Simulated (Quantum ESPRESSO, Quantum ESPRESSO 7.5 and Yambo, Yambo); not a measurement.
**A GW chain in Yambo: HfS2 (1T monolayer)**

Aim: the G0W0 gap of HfS2 (1T monolayer) on PBE, step by step.

Program: Quantum ESPRESSO 7.5 and Yambo 5.3.0. Level of theory: PBE and many-body steps on it, plane waves. Results are calculated unless marked as measured.

## (1) The structure

The cell holds 3 atoms: 1 Hf and 2 S. Its edges and angles: a = 3.654 Å, b = 3.654 Å, c = 16.000 Å, α = 90.0°, β = 90.0°, γ = 120.0°. Vacuum lies along c.

The structure was relaxed with PBE. The runs that relaxed it are not among those shown. Spin-orbit coupling is left out unless a step names it.

## (2) Ground state

This step: Quantum ESPRESSO 7.5; DFT, PBE, plane waves, norm-conserving pseudopotentials.

The ground-state density comes first.

pw.in reads:

```
&control
  calculation = 'scf'
  prefix = 'x'
  outdir = 'o'
  pseudo_dir = 'pseudo'
/
&system
  ibrav = 0
  nat = 3
  ntyp = 2
  ecutwfc = 50.0
  nbnd = 17
  force_symmorphic = .true.
/
&electrons
  conv_thr = 1e-10
  electron_maxstep = 80
  mixing_beta = 0.5
/
ATOMIC_SPECIES
  Hf 178.49 Hf.upf
  S 32.06 S.upf
CELL_PARAMETERS angstrom
  3.6538054901 -0.0000000000 0.0000000000
  -1.8269027450 3.1642883749 0.0000000000
  0.0000000000 0.0000000000 16.0000000000
ATOMIC_POSITIONS crystal
  Hf 0.0000000000 0.0000000000 0.5000000000
  S 0.3333333333 0.6666666667 0.5901837155
  S 0.6666666667 0.3333333333 0.4098162845
K_POINTS automatic
  9 9 1 0 0 0
```

Launch:

```sh
$ OMP_NUM_THREADS=1 mpirun -n 8 pw.x -nk 8 -in pw.in > pw.out
```

Output:

```text
Program PWSCF v.7.5 starts

     This program is part of the open-source Quantum ESPRESSO suite
     for quantum simulation of materials; please cite
         "P. Giannozzi et al., J. Phys.:Condens. Matter 21 395502 (2009);
         "P. Giannozzi et al., J. Phys.:Condens. Matter 29 465901 (2017);
         "P. Giannozzi et al., J. Chem. Phys. 152 154105 (2020);
     in publications or presentations arising from this work. More details at
     Message from routine setup:
     using ibrav=0 with symmetry is DISCOURAGED, use correct ibrav instead

     G-vector sticks info

     bravais-lattice index     =            0
     lattice parameter (alat)  =       6.9047  a.u.
     unit-cell volume          =    1248.3549 (a.u.)^3
     number of atoms/cell      =            3
     number of atomic types    =            2
     number of electrons       =        24.00
     number of Kohn-Sham states=           17
     kinetic-energy cutoff     =      50.0000  Ry
     charge density cutoff     =     200.0000  Ry
     scf convergence threshold =      1.0E-10
     mixing beta               =       0.5000
     number of iterations used =            8  plain     mixing
     Exchange-correlation= PBE
                           (   1   4   3   4   0   0   0)

     celldm(1)=   6.904692  celldm(2)=   0.000000  celldm(3)=   0.000000
     celldm(4)=   0.000000  celldm(5)=   0.000000  celldm(6)=   0.000000

     crystal axes: (cart. coord. in units of alat)
               a(1) = (   1.000000  -0.000000   0.000000 )
               a(2) = (  -0.500000   0.866025   0.000000 )
               a(3) = (   0.000000   0.000000   4.378996 )

     reciprocal axes: (cart. coord. in units 2 pi/alat)
               b(1) = (  1.000000  0.577350 -0.000000 )
               b(2) = (  0.000000  1.154701 -0.000000 )
               b(3) = ( -0.000000 -0.000000  0.228363 )
     Pseudo is Norm-conserving + core correction, Zval = 12.0
     Generated using ONCVPSP code by D. R. Hamann
     Using radial grid of 1656 points,  8 beta functions with:
     Pseudo is Norm-conserving + core correction, Zval =  6.0
     Generated using ONCVPSP code by D. R. Hamann
     Using radial grid of 1146 points,  6 beta functions with:
     Hf               12.00   178.49000     Hf( 1.00)
     S                 6.00    32.06000     S ( 1.00)

     12 Sym. Ops., with inversion, found

   Cartesian axes

     site n.     atom                  positions (alat units)
         1        Hf     tau(   1) = (   0.0000000   0.0000000   2.1894981  )
         2        S      tau(   2) = (  -0.0000000   0.5773503   2.5844122  )
         3        S      tau(   3) = (   0.5000000   0.2886751   1.7945839  )

     number of k points=    12
                       cart. coord. in units 2pi/alat
        k(    1) = (   0.0000000   0.0000000   0.0000000), wk =   0.0246914
        k(    2) = (   0.0000000   0.1283001   0.0000000), wk =   0.1481481
        k(    3) = (   0.0000000   0.2566001   0.0000000), wk =   0.1481481
        k(    4) = (   0.0000000   0.3849002   0.0000000), wk =   0.1481481
        k(    5) = (   0.0000000   0.5132002   0.0000000), wk =   0.1481481
        k(    6) = (   0.1111111   0.1924501   0.0000000), wk =   0.1481481
        k(    7) = (   0.1111111   0.3207501   0.0000000), wk =   0.2962963
        k(    8) = (   0.1111111   0.4490502   0.0000000), wk =   0.2962963
        k(    9) = (   0.1111111   0.5773503   0.0000000), wk =   0.1481481
        k(   10) = (   0.2222222   0.3849002   0.0000000), wk =   0.1481481
        k(   11) = (   0.2222222   0.5132002   0.0000000), wk =   0.2962963
        k(   12) = (   0.3333333   0.5773503   0.0000000), wk =   0.0493827

     Dense  grid:    59669 G-vectors     FFT dimensions: (  32,  32, 144)

     Initial potential from superposition of free atoms

     starting charge      23.9981, renormalised to      24.0000
     Starting wfcs are   18 randomized atomic wfcs

     per-process dynamical memory:    47.2 Mb

     Self-consistent Calculation

     iteration #  1     ecut=    50.00 Ry     beta= 0.50

     Threshold (ethr) on eigenvalues was too large:
     Diagonalizing with lowered threshold

     total energy              =    -157.25732173 Ry
     estimated scf accuracy    <       0.22941860 Ry

     iteration #  2     ecut=    50.00 Ry     beta= 0.50

     total energy              =    -157.29607545 Ry
     estimated scf accuracy    <       0.09989221 Ry

     iteration #  3     ecut=    50.00 Ry     beta= 0.50

     total energy              =    -157.32027140 Ry
     estimated scf accuracy    <       0.01071945 Ry

     iteration #  4     ecut=    50.00 Ry     beta= 0.50

     total energy              =    -157.32143542 Ry
     estimated scf accuracy    <       0.00099606 Ry

     iteration #  5     ecut=    50.00 Ry     beta= 0.50

     total energy              =    -157.32156635 Ry
     estimated scf accuracy    <       0.00019409 Ry

     iteration #  6     ecut=    50.00 Ry     beta= 0.50

     total energy              =    -157.32161889 Ry
     estimated scf accuracy    <       0.00001429 Ry

     iteration #  7     ecut=    50.00 Ry     beta= 0.50

     total energy              =    -157.32162011 Ry
     estimated scf accuracy    <       0.00000156 Ry

     iteration #  8     ecut=    50.00 Ry     beta= 0.50

     total energy              =    -157.32162077 Ry
     estimated scf accuracy    <       0.00000040 Ry

     iteration #  9     ecut=    50.00 Ry     beta= 0.50

     total energy              =    -157.32162082 Ry
     estimated scf accuracy    <       0.00000002 Ry

     iteration # 10     ecut=    50.00 Ry     beta= 0.50

     total energy              =    -157.32162083 Ry
     estimated scf accuracy    <          1.6E-10 Ry

     iteration # 11     ecut=    50.00 Ry     beta= 0.50

     End of self-consistent calculation

          k = 0.0000 0.0000 0.0000 (  7467 PWs)   bands (ev):

   -63.5103 -32.1374 -32.0342 -32.0342 -14.2600 -12.8743  -5.4754  -4.0997
    -4.0997  -2.3280  -1.5118  -1.5118   0.5912   0.5912   1.3455   3.8131
     4.2238

          k = 0.0000 0.1283 0.0000 (  7463 PWs)   bands (ev):

   -63.5096 -32.1334 -32.0554 -32.0390 -14.1228 -12.8855  -5.3257  -4.3641
    -4.0283  -2.3163  -2.0739  -1.8235   0.5925   0.9924   1.6125   3.5995
     4.1536

          k = 0.0000 0.2566 0.0000 (  7445 PWs)   bands (ev):

   -63.5079 -32.1235 -32.1082 -32.0510 -13.7588 -12.9094  -5.0237  -4.6862
    -3.8821  -3.5951  -2.2979  -1.9364   0.3066   1.6863   2.0972   3.4276
     4.1624

          k = 0.0000 0.3849 0.0000 (  7434 PWs)   bands (ev):

     [... further k-points ...]

     highest occupied, lowest unoccupied level (ev):    -1.5118   -0.1464

!    total energy              =    -157.32162083 Ry
     estimated scf accuracy    <          3.6E-11 Ry

     The total energy is the sum of the following terms:
     one-electron contribution =    -523.40074776 Ry
     hartree contribution      =     261.53812010 Ry
     xc contribution           =     -41.21265863 Ry
     ewald contribution        =     145.75366546 Ry

     convergence has been achieved in  11 iterations

     XML data file, charge density, pseudopotentials, collected wavefunctions

=------------------------------------------------------------------------------=
   JOB DONE.
=------------------------------------------------------------------------------=
```

The job ended after 13 s (8 MPI ranks of AMD EPYC 7R43, shared host; peak memory 0.71 GiB; 97 s of CPU time).

This step gave:

* total energy: -2140.4697 eV
* gap: 1.365 eV
* k of the valence top: 0, 0, 0
* k of the conduction bottom: 0, 0.4444, 0
* least direct gap: 2.103 eV

The gap is indirect, with the least direct gap 0.74 eV higher.

## (3) Bands along the symmetry lines

The cheap functional maps the bands first; the places of the edges decide which points the dearer methods must see.

pw.in reads:

```
&control
  calculation = 'bands'
  prefix = 'x'
  outdir = 'o'
  pseudo_dir = 'pseudo'
/
&system
  ibrav = 0
  nat = 3
  ntyp = 2
  ecutwfc = 50.0
  nbnd = 18
  force_symmorphic = .true.
/
&electrons
  conv_thr = 1e-9
  electron_maxstep = 80
  diago_full_acc = .true.
  diago_thr_init = 5e-6
/
ATOMIC_SPECIES
  Hf 178.49 Hf.upf
  S 32.06 S.upf
CELL_PARAMETERS angstrom
  3.6538054901 -0.0000000000 0.0000000000
  -1.8269027450 3.1642883749 0.0000000000
  0.0000000000 0.0000000000 16.0000000000
ATOMIC_POSITIONS crystal
  Hf 0.0000000000 0.0000000000 0.5000000000
  S 0.3333333333 0.6666666667 0.5901837155
  S 0.6666666667 0.3333333333 0.4098162845
K_POINTS crystal
  25
  0.00000000 0.00000000 0.00000000 1
  0.06250000 0.00000000 0.00000000 1
  0.12500000 0.00000000 0.00000000 1
  0.18750000 0.00000000 0.00000000 1
  0.25000000 0.00000000 0.00000000 1
  0.31250000 0.00000000 0.00000000 1
  0.37500000 0.00000000 0.00000000 1
  0.43750000 0.00000000 0.00000000 1
  0.50000000 0.00000000 0.00000000 1
  0.47916667 0.04166667 0.00000000 1
  0.45833333 0.08333333 0.00000000 1
  0.43750000 0.12500000 0.00000000 1
  0.41666666 0.16666666 0.00000000 1
  0.39583333 0.20833333 0.00000000 1
  0.37500000 0.25000000 0.00000000 1
  0.35416666 0.29166666 0.00000000 1
  0.33333333 0.33333333 0.00000000 1
  0.29166666 0.29166666 0.00000000 1
  0.25000000 0.25000000 0.00000000 1
  0.20833333 0.20833333 0.00000000 1
  0.16666666 0.16666666 0.00000000 1
  0.12500000 0.12500000 0.00000000 1
  0.08333333 0.08333333 0.00000000 1
  0.04166667 0.04166667 0.00000000 1
  0.00000000 0.00000000 0.00000000 1
```

Output:

```text
[banner, memory and clock lines left out]
Program PWSCF v.7.5 starts

     Atomic positions and unit cell read from directory:
     o/x.save/

     Message from routine setup:
     using ibrav=0 with symmetry is DISCOURAGED, use correct ibrav instead

     G-vector sticks info

     bravais-lattice index     =            0
     lattice parameter (alat)  =       6.9047  a.u.
     unit-cell volume          =    1248.3549 (a.u.)^3
     number of atoms/cell      =            3
     number of atomic types    =            2
     number of electrons       =        24.00
     number of Kohn-Sham states=           18
     kinetic-energy cutoff     =      50.0000  Ry
     charge density cutoff     =     200.0000  Ry
     Exchange-correlation= PBE
                           (   1   4   3   4   0   0   0)

     celldm(1)=   6.904692  celldm(2)=   0.000000  celldm(3)=   0.000000
     celldm(4)=   0.000000  celldm(5)=   0.000000  celldm(6)=   0.000000

     crystal axes: (cart. coord. in units of alat)
               a(1) = (   1.000000  -0.000000   0.000000 )
               a(2) = (  -0.500000   0.866025   0.000000 )
               a(3) = (   0.000000   0.000000   4.378996 )

     reciprocal axes: (cart. coord. in units 2 pi/alat)
               b(1) = (  1.000000  0.577350 -0.000000 )
               b(2) = (  0.000000  1.154701 -0.000000 )
               b(3) = ( -0.000000 -0.000000  0.228363 )
     Pseudo is Norm-conserving + core correction, Zval = 12.0
     Generated using ONCVPSP code by D. R. Hamann
     Using radial grid of 1656 points,  8 beta functions with:
     Pseudo is Norm-conserving + core correction, Zval =  6.0
     Generated using ONCVPSP code by D. R. Hamann
     Using radial grid of 1146 points,  6 beta functions with:
     Hf               12.00   178.49000     Hf( 1.00)
     S                 6.00    32.06000     S ( 1.00)

     12 Sym. Ops., with inversion, found

   Cartesian axes

     site n.     atom                  positions (alat units)
         1        Hf     tau(   1) = (   0.0000000   0.0000000   2.1894981  )
         2        S      tau(   2) = (  -0.0000000   0.5773503   2.5844122  )
         3        S      tau(   3) = (   0.5000000   0.2886751   1.7945839  )

     number of k points=    25
                       cart. coord. in units 2pi/alat
        k(    1) = (   0.0000000   0.0000000   0.0000000), wk =   0.0800000
        k(    2) = (   0.0625000   0.0360844   0.0000000), wk =   0.0800000
        k(    3) = (   0.1250000   0.0721688   0.0000000), wk =   0.0800000
[...]
[... 13 further rows ...]
        k(   24) = (   0.0416667   0.0721688   0.0000000), wk =   0.0800000
        k(   25) = (   0.0000000   0.0000000   0.0000000), wk =   0.0800000

     Dense  grid:    59669 G-vectors     FFT dimensions: (  32,  32, 144)

     The potential is recalculated from file :
     o/x.save/charge-density

     Starting wfcs are   18 randomized atomic wfcs

     Band Structure Calculation

     End of band structure calculation

          k = 0.0000 0.0000 0.0000 (  7467 PWs)   bands (ev):

   -63.5103 -32.1374 -32.0342 -32.0342 -14.2600 -12.8742  -5.4754  -4.0997
    -4.0997  -2.3279  -1.5117  -1.5117   0.5913   0.5913   1.3455   3.8129
     4.2238   4.2238

          k = 0.0625 0.0361 0.0000 (  7473 PWs)   bands (ev):

   -63.5101 -32.1361 -32.0411 -32.0357 -14.2157 -12.8779  -5.4267  -4.1993
[...]
3.9664   4.1956

          k = 0.1250 0.0722 0.0000 (  7483 PWs)   bands (ev):

[...]
4.1432   4.3065

[...]
k = 0.0417 0.0722 0.0000 (  7471 PWs)   bands (ev):

[...]
3.9695   4.1952

          k = 0.0000 0.0000 0.0000 (  7467 PWs)   bands (ev):

   -63.5103 -32.1374 -32.0342 -32.0342 -14.2600 -12.8742  -5.4754  -4.0997
    -4.0997  -2.3279  -1.5117  -1.5117   0.5913   0.5913   1.3455   3.8129
     4.2238   4.2239

     XML data file, pseudopotentials, collected wavefunctions
```

Wall time 7.2 s (8 MPI ranks); peak memory 0.63 GiB; 54 s of CPU time.

Numbers from this step:

| Property | Result |
| --- | --- |
| gap | 1.346 eV |
| k of the valence top | 0, 0, 0 |
| k of the conduction bottom | 0.5, 0, 0 |
| least direct gap | 2.103 eV |

The gap is 1.346 eV, −0.019 eV from the run before at this level.

Electronic bands along the path, in eV, zero at the top of the highest filled band:

```
  point  band 9  band 10  band 11  band 12  band 13  band 14  band 15  band 16
      Γ   -2.59    -0.82     0.00     0.00     2.10     2.10     2.86     5.32
halfway   -2.34    -2.32    -0.87    -0.48     1.73     3.35     3.72     5.05
      M   -2.36    -2.20    -1.23    -1.05     1.35     4.11     4.15     6.25
halfway   -2.34    -2.16    -1.83    -1.31     2.16     3.85     3.94     5.64
      K   -3.35    -1.79    -1.79    -1.72     2.81     3.66     3.66     5.93
halfway   -2.64    -2.08    -1.51    -0.52     2.46     2.70     4.13     5.05
      Γ   -2.59    -0.82     0.00     0.00     2.10     2.10     2.86     5.32
```

## (4) Empty states on the mesh, 6×6×1 mesh, 98 bands

The sums over transitions need many empty states on a uniform mesh; this step solves for them.

pw.in reads:

```
&control
  calculation = 'nscf'
  prefix = 'x'
  outdir = 'o'
  pseudo_dir = 'pseudo'
/
&system
  ibrav = 0
  nat = 3
  ntyp = 2
  ecutwfc = 50.0
  nbnd = 98
  force_symmorphic = .true.
/
&electrons
  conv_thr = 1e-9
  electron_maxstep = 80
  diago_full_acc = .true.
  diago_thr_init = 5e-6
/
ATOMIC_SPECIES
  Hf 178.49 Hf.upf
  S 32.06 S.upf
CELL_PARAMETERS angstrom
  3.6538054901 -0.0000000000 0.0000000000
  -1.8269027450 3.1642883749 0.0000000000
  0.0000000000 0.0000000000 16.0000000000
ATOMIC_POSITIONS crystal
  Hf 0.0000000000 0.0000000000 0.5000000000
  S 0.3333333333 0.6666666667 0.5901837155
  S 0.6666666667 0.3333333333 0.4098162845
K_POINTS automatic
  6 6 1 0 0 0
```

Launch:

```sh
$ OMP_NUM_THREADS=1 mpirun -n 8 pw.x -nk 4 -in pw.in > pw.out
```

Output:

```text
[banner, memory and clock lines left out]
Program PWSCF v.7.5 starts

     Atomic positions and unit cell read from directory:
     o/x.save/

     Message from routine setup:
     using ibrav=0 with symmetry is DISCOURAGED, use correct ibrav instead

     bravais-lattice index     =            0
     lattice parameter (alat)  =       6.9047  a.u.
     unit-cell volume          =    1248.3549 (a.u.)^3
     number of atoms/cell      =            3
     number of atomic types    =            2
     number of electrons       =        24.00
     number of Kohn-Sham states=           98
     kinetic-energy cutoff     =      50.0000  Ry
     charge density cutoff     =     200.0000  Ry
     Exchange-correlation= PBE
                           (   1   4   3   4   0   0   0)

     celldm(1)=   6.904692  celldm(2)=   0.000000  celldm(3)=   0.000000
     celldm(4)=   0.000000  celldm(5)=   0.000000  celldm(6)=   0.000000

     crystal axes: (cart. coord. in units of alat)
               a(1) = (   1.000000  -0.000000   0.000000 )
               a(2) = (  -0.500000   0.866025   0.000000 )
               a(3) = (   0.000000   0.000000   4.378996 )

     reciprocal axes: (cart. coord. in units 2 pi/alat)
               b(1) = (  1.000000  0.577350 -0.000000 )
               b(2) = (  0.000000  1.154701 -0.000000 )
               b(3) = ( -0.000000 -0.000000  0.228363 )
     Pseudo is Norm-conserving + core correction, Zval = 12.0
     Generated using ONCVPSP code by D. R. Hamann
     Using radial grid of 1656 points,  8 beta functions with:
     Pseudo is Norm-conserving + core correction, Zval =  6.0
     Generated using ONCVPSP code by D. R. Hamann
     Using radial grid of 1146 points,  6 beta functions with:
     Hf               12.00   178.49000     Hf( 1.00)
     S                 6.00    32.06000     S ( 1.00)

     12 Sym. Ops., with inversion, found

   Cartesian axes

     site n.     atom                  positions (alat units)
         1        Hf     tau(   1) = (   0.0000000   0.0000000   2.1894981  )
         2        S      tau(   2) = (  -0.0000000   0.5773503   2.5844122  )
         3        S      tau(   3) = (   0.5000000   0.2886751   1.7945839  )

     number of k points=     7
                       cart. coord. in units 2pi/alat
        k(    1) = (   0.0000000   0.0000000   0.0000000), wk =   0.0555556
        k(    2) = (   0.0000000   0.1924501   0.0000000), wk =   0.3333333
        k(    3) = (   0.0000000   0.3849002   0.0000000), wk =   0.3333333
        k(    4) = (   0.0000000  -0.5773503   0.0000000), wk =   0.1666667
        k(    5) = (   0.1666667   0.2886751   0.0000000), wk =   0.3333333
        k(    6) = (   0.1666667   0.4811252   0.0000000), wk =   0.6666667
        k(    7) = (   0.3333333   0.5773503   0.0000000), wk =   0.1111111

     Dense  grid:    59669 G-vectors     FFT dimensions: (  32,  32, 144)

     The potential is recalculated from file :
     o/x.save/charge-density

     Starting wfcs are   18 randomized atomic wfcs +   80 random wfcs

     Band Structure Calculation

     End of band structure calculation

          k = 0.0000 0.0000 0.0000 (  7467 PWs)   bands (ev):

   -63.5103 -32.1374 -32.0342 -32.0342 -14.2600 -12.8742  -5.4754  -4.0997
    -4.0997  -2.3279  -1.5117  -1.5117   0.5913   0.5913   1.3455   3.8129
     4.2238   4.2238   4.5512   4.7977   5.1603   6.8160   7.5685   8.2182
[...]
31.9109  32.0218

          k = 0.0000 0.1925 0.0000 (  7451 PWs)   bands (ev):

[...]
32.4577  33.3245

          k = 0.0000 0.3849 0.0000 (  7434 PWs)   bands (ev):

[...]
29.1868  29.5625  30.1090  30.4147  30.4552  30.5482  30.9161  31.1458
    31.5246  31.7822  31.8222  31.9076  32.3907  32.5409  32.8383  33.1236
    33.3602  33.5171

          k = 0.0000-0.5774 0.0000 (  7462 PWs)   bands (ev):

     [... further k-points ...]

     highest occupied, lowest unoccupied level (ev):    -1.5117   -0.1655

     XML data file, pseudopotentials, collected wavefunctions
```

Run time: 12 s. Hardware: 8 MPI ranks; peak memory 0.72 GiB.

Numbers from this step:

| Property | Result |
| --- | --- |
| gap | 1.346 eV |
| k of the valence top | 0, 0, 0 |
| k of the conduction bottom | 0, -0.5, 0 |
| least direct gap | 2.103 eV |
| k points computed | 7 |
| lowest point of the top converged band, above the valence top | 33.53 eV |

On this mesh the gap is 1.346 eV.

(Part 1 of 2 ends here.)

[Paths, hosts, dates, memory and timing lines, banners, echoed tables and standing remarks are left out of the program output.]

[Logs are printed without paths, hosts, clocks, repeated set-up lines and the standing remarks that a program may print on its own settings, such as how far it seeks lower states.]

[Runs of the session that timed out or met a known fault of the program may be left out.]

[Hosts, paths, dates, database ids (printed as entryN), source tags and the programs' standing remarks are cut or masked in the printed files.]
